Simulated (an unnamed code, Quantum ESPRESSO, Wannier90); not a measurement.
# Ballistic channels from Wannier functions: straight chain of alternating B and N, spacing 1.34 Å, part 3 of 6

Aim: a Wannier model and the conductance steps that follow from it, for this wire: straight chain of alternating B and N, spacing 1.34 Å.

Quantum ESPRESSO 7.5 and Wannier90 3.1.0; plane-wave DFT, PBE, PseudoDojo norm-conserving pseudopotentials; cross-check by the unnamed code with PAW datasets.

So far. Step 2 (Self-consistent run): The run needed 13 iterations to bring the estimated error under 1e-07 Ry. Step 6 (Wannier functions and transport, with dis_win_max − E_F …): The outer window must hold at least num_wann states at every k: widen it, with enough bands computed to fill it.

## (7) Neighbour list from wannier90 -pp

Level of this step: maximally localised Wannier functions and ballistic conductance; plane-wave DFT, PBE, PseudoDojo norm-conserving pseudopotentials (Wannier90).

The cure tried: a wider outer window, at both ends where needed.

The .win file sets projections and windows: states in the frozen window are kept exactly, the outer window gives room to disentangle.

wan.win reads:

```
num_wann = 8
num_bands = 32
num_iter = 200
num_print_cycles = 20
conv_tol = 1e-8
conv_window = 5
guiding_centres = true
dis_num_iter = 1500
dis_conv_tol = 1e-8
dis_win_min = -24.8345
dis_win_max = 16.1655
dis_froz_max = -2.3345
search_shells = 120
fermi_energy = -3.8345

transport = true
transport_mode = bulk
one_dim_axis = z
dist_cutoff = 18.73
dist_cutoff_mode = one_dim
tran_win_min = -4.0
tran_win_max = 2.0
tran_energy_step = 0.02

bands_plot = true
bands_num_points = 96
begin kpoint_path
G 0.0 0.0 0.0 Z 0.0 0.0 0.5
end kpoint_path

begin projections
B:s;p
N:s;p
end projections

begin unit_cell_cart
ang
  8.0000000000 0.0000000000 0.0000000000
  0.0000000000 8.0000000000 0.0000000000
  0.0000000000 0.0000000000 2.6900000000
end unit_cell_cart

begin atoms_frac
  B  0.0000000000 0.0000000000 0.0000000000
  N  0.0000000000 0.0000000000 0.5000000000
end atoms_frac

mp_grid = 1 1 14
begin kpoints
  0.0 0.0 0.0000000000
  0.0 0.0 0.0714285714
  0.0 0.0 0.1428571429
  0.0 0.0 0.2142857143
  0.0 0.0 0.2857142857
  0.0 0.0 0.3571428571
  0.0 0.0 0.4285714286
  0.0 0.0 0.5000000000
  0.0 0.0 0.5714285714
  0.0 0.0 0.6428571429
  0.0 0.0 0.7142857143
  0.0 0.0 0.7857142857
  0.0 0.0 0.8571428571
  0.0 0.0 0.9285714286
end kpoints
```

Started as:

```sh
$ OMP_NUM_THREADS=1 wannier90.x -pp wan > wan.pp.log
```

The program printed:

```text
[banner, memory and clock lines left out]
+---------------------------------------------------+
             |                                                   |
             |                   WANNIER90                       |
             |                                                   |
             +---------------------------------------------------+
             |                                                   |
             |        Welcome to the Maximally-Localized         |
             |        Generalized Wannier Functions code         |
             |                             |
             |                                                   |
             |                                                   |
             |  Wannier90 Developer Group:                       |
             |    Giovanni Pizzi    (EPFL)                       |
             |    Valerio Vitale    (Cambridge)                  |
             |    David Vanderbilt  (Rutgers University)         |
             |    Nicola Marzari    (EPFL)                       |
             |    Ivo Souza         (Universidad del Pais Vasco) |
             |    Arash A. Mostofi  (Imperial College London)    |
             |    Jonathan R. Yates (University of Oxford)       |
             |                                                   |
             |  For the full list of Wannier90 3.x authors,      |
             |  please check the code documentation and the      |
             |  README on the GitHub page of the code            |
             |                                                   |
             |                                                   |
             |                                                   |
             |  [ref] "Wannier90 as a community code:            |
             |        new features and applications",            |
             |        165902 (2020).                             |
             |            |
             |                                                   |
             |  in any publications arising from the use of      |
             |                                                   |
             |  [ref] "Maximally Localized Generalised Wannier   |
             |         Functions for Composite Energy Bands"     |
             |         N. Marzari and D. Vanderbilt              |
             |         Phys. Rev. B 56 12847 (1997)              |
             |                                                   |
             |  [ref] "Maximally Localized Wannier Functions     |
             |         for Entangled Energy Bands"               |
             |         I. Souza, N. Marzari and D. Vanderbilt    |
             |         Phys. Rev. B 65 035109 (2001)             |
             |                                                   |
             |                                                   |
             | Copyright (c) 1996-2020                           |
             |        The Wannier90 Developer Group and          |
             |        individual contributors                    |
             |                                                   |
             |      Release: 3.1.0        5th March    2020      |
             |                                                   |
             | This program is free software; you can            |
             | redistribute it and/or modify it under the terms  |
             | of the GNU General Public License as published by |
             | the Free Software Foundation; either version 2 of |
             | the License, or (at your option) any later version|
             |                                                   |
             | This program is distributed in the hope that it   |
             | will be useful, but WITHOUT ANY WARRANTY; without |
             | even the implied warranty of MERCHANTABILITY or   |
             | FITNESS FOR A PARTICULAR PURPOSE. See the GNU     |
             | General Public License for more details.          |
             |                                                   |
             | You should have received a copy of the GNU General|
             | Public License along with this program; if not,   |
             | write to the Free Software Foundation, Inc.,      |
             | 675 Mass Ave, Cambridge, MA 02139, USA.           |
             |                                                   |
             +---------------------------------------------------+
             +---------------------------------------------------+

 ******************************************************************************
 * -> Using CODATA 2006 constant values                                       *
 *    (                      *
 * -> Using Bohr value from CODATA                                            *
 ******************************************************************************

 Running in serial (with parallel executable)

                                    ------
                                    SYSTEM
                                    ------

                              Lattice Vectors (Ang)
                    a_1     8.000000   0.000000   0.000000
                    a_2     0.000000   8.000000   0.000000
                    a_3     0.000000   0.000000   2.690000

                   Unit Cell Volume:     172.16000  (Ang^3)

                        Reciprocal-Space Vectors (Ang^-1)
                    b_1     0.785398   0.000000   0.000000
                    b_2     0.000000   0.785398   0.000000
                    b_3     0.000000   0.000000   2.335757

 *----------------------------------------------------------------------------*
 |   Site       Fractional Coordinate          Cartesian Coordinate (Ang)     |
 +----------------------------------------------------------------------------+
 | B    1   0.00000   0.00000   0.00000   |    0.00000   0.00000   0.00000    |
 | N    1   0.00000   0.00000   0.50000   |    0.00000   0.00000   1.34500    |
 *----------------------------------------------------------------------------*
                                ------------
                                K-POINT GRID
                                ------------

             Grid size =  1 x  1 x 14      Total points =   14

 *---------------------------------- MAIN ------------------------------------*
 |  Number of Wannier Functions               :                 8             |
 |  Number of Objective Wannier Functions     :                 8             |
 |  Number of input Bloch states              :                32             |
[...]
|  Write on-site energies <0n|H|0n> to file  :                 F             |
 |  Use guiding centre to control phases      :                 T             |
 |  Use phases for initial projections        :                 F             |
 |  Iterations before starting guiding centres:                 0             |
 |  Iterations between using guiding centres  :                 1             |
 *----------------------------------------------------------------------------*
 *------------------------------- DISENTANGLE --------------------------------*
 |  Using band disentanglement                :                 T             |
 |  Total number of iterations                :              1500             |
 |  Mixing ratio                              :             0.500             |
 |  Convergence tolerence                     :         1.000E-08             |
 |  Convergence window                        :                 3             |
 *----------------------------------------------------------------------------*
 *-------------------------------- PLOTTING ----------------------------------*
 |  Plotting interpolated bandstructure       :                 T             |
 |   Number of K-path sections                :                 1             |
 |   Divisions along first K-path section     :                96             |
 |   Output format                            :           gnuplot             |
 |   Output mode                              :               s-k             |
 *----------------------------------------------------------------------------*
 |   K-space path sections:                                                   |
 |    From: G       0.000  0.000  0.000     To: Z       0.000  0.000  0.500   |
 *----------------------------------------------------------------------------*
 *------------------------------- TRANSPORT ----------------------------------*
 |  Transport mode                            :              bulk             |
 |   Hamiltonian from external files          :                 F             |
 |   System extended in                       :                 z             |
 |   Centre of the unit cell to which WF are translated (fract. coords):      |
 |                                       0.000000,    0.000000,    0.000000   |
 |  Fermi energy (eV)                         :            -3.834             |
 *----------------------------------------------------------------------------*

 *---------------------------------- K-MESH ----------------------------------*
 +----------------------------------------------------------------------------+
 |                    Distance to Nearest-Neighbour Shells                    |
 |                    ------------------------------------                    |
 |          Shell             Distance (Ang^-1)          Multiplicity         |
 |          -----             -----------------          ------------         |
 |             1                   0.166840                      2            |
 |             2                   0.333680                      2            |
 |             3                   0.500519                      2            |
 |             4                   0.667359                      2            |
 |             5                   0.785398                      4            |
 |             6                   0.802923                      8            |
 |             7                   0.834199                      2            |
 |             8                   0.853342                      8            |
 |             9                   0.931327                      8            |
 |            10                   1.001039                      2            |
 |            11                   1.030640                      8            |
 |            12                   1.110721                      4            |
 |            13                   1.123181                      8            |
 |            14                   1.145748                      8            |
 |            15                   1.159760                      8            |
 |            16                   1.167878                      2            |
[...]
|           113                   2.875687                     16            |
 |           114                   2.881475                      8            |
 |           115                   2.887075                      8            |
 |           116                   2.891296                      8            |
 |           117                   2.902271                     16            |
 |           118                   2.909368                     16            |
 |           119                   2.922330                     16            |
 |           120                   2.943011                      8            |
 +----------------------------------------------------------------------------+
 | The b-vectors are chosen automatically                                     |
 | The following shells are used:   1,  5                                     |
 +----------------------------------------------------------------------------+
 |                        Shell   # Nearest-Neighbours                        |
 |                        -----   --------------------                        |
 |                          1               2                                 |
 |                          5               4                                 |
 +----------------------------------------------------------------------------+
 | Completeness relation is fully satisfied [Eq. (B1), PRB 56, 12847 (1997)]  |
 +----------------------------------------------------------------------------+
 |                  b_k Vectors (Ang^-1) and Weights (Ang^2)                  |
 |                  ----------------------------------------                  |
 |            No.         b_k(x)      b_k(y)      b_k(z)        w_b           |
 |            ---        --------------------------------     --------        |
 |             1         0.000000    0.000000    0.166840    17.962670        |
 |             2         0.000000    0.000000   -0.166840    17.962670        |
 |             3         0.785398    0.000000    0.000000     0.810569        |
 |             4         0.000000    0.785398    0.000000     0.810569        |
 |             5         0.000000   -0.785398    0.000000     0.810569        |
 |             6        -0.785398    0.000000    0.000000     0.810569        |
 +----------------------------------------------------------------------------+
 |                           b_k Directions (Ang^-1)                          |
 |                           -----------------------                          |
 |            No.           x           y           z                         |
 |            ---        --------------------------------                     |
 |             1         0.000000    0.000000    0.166840                     |
 |             2         0.785398    0.000000    0.000000                     |
 |             3         0.000000    0.785398    0.000000                     |
 +----------------------------------------------------------------------------+

 *============================================================================*

 Starting a new Wannier90 calculation ...

 Exiting... wan.nnkp written.
```

## (8) Overlaps and projections

pw2wannier90.x computes the overlaps between neighbouring k-points and the projections.

wan.p2w.in reads:

```
&inputpp
  prefix = 'nscf'
  outdir = './out'
  seedname = 'wan'
  write_mmn = .true.
  write_amn = .true.
  write_unk = .false.
/
```

Started as:

```sh
$ OMP_NUM_THREADS=1 mpirun -n 4 pw2wannier90.x -in wan.p2w.in > wan.p2w.out
```

The program printed:

```text
[banner, memory and clock lines left out]
Program PW2WANNIER v.7.5 starts
[citation notice left out]

[...]
Reading nscf_save data

     ./out/nscf.save/

     IMPORTANT: XC functional enforced from input :
     Exchange-correlation= PBE
                           (   1   4   3   4   0   0   0)
     Any further DFT definition will be discarded
     Please, verify this is what you really want

     Reading collected, re-writing distributed wavefunctions

      Spin CASE ( default = unpolarized )

  Wannier mode is: standalone

  -----------------
  *** Reading nnkp
  -----------------

  Checking info from wannier.nnkp file

  - Real lattice is ok
  - Reciprocal lattice is ok
  - K-points are ok
  - Number of wannier functions is ok (  8)
  - All guiding functions are given

  Projections:
    0.000000    0.000000    0.000000  0  1  1    1.000000
    0.000000    0.000000    0.000000  1  1  1    1.000000
    0.000000    0.000000    0.000000  1  2  1    1.000000
    0.000000    0.000000    0.000000  1  3  1    1.000000
    0.000000    0.000000    0.168125  0  1  1    1.000000
    0.000000    0.000000    0.168125  1  1  1    1.000000
    0.000000    0.000000    0.168125  1  2  1    1.000000
    0.000000    0.000000    0.168125  1  3  1    1.000000

  Reading data about k-point neighbours

  All neighbours are found

  Opening pp-files

  *** Compute  A projections

  Number of local k points =       14
       1       2       3       4       5       6       7       8       9      10
      11      12      13      14
  AMN calculated

  ---------------
  *** Compute  M
  ---------------

  Number of local k points =       14
       1       2       3       4       5       6       7       8       9      10
      11      12      13      14
  MMN calculated

  *** Orbital terms are not computed

  *** SHC terms are not computed

  ----------------
  *** Write bands
  ----------------

  *** Plot info is not printed

  *** Parity info is not printed

  ------------
  *** Stop pp
  ------------

     Internal routines:
```

(Continued in part 4 of 6.)

[Logs are printed without paths, hosts, clocks, repeated set-up lines and the standing remarks that a program may print on its own settings, such as how far it seeks lower states.]

[Hosts, paths, dates, database ids (printed as entryN), source tags and the programs' standing remarks are cut or masked in the printed files.]

[Maps of the electrostatic potential energy from the unnamed code leave out the sawtooth potential of an applied field or a dipole correction, so their vacuum need not be flat; planar profiles and work functions include it.]
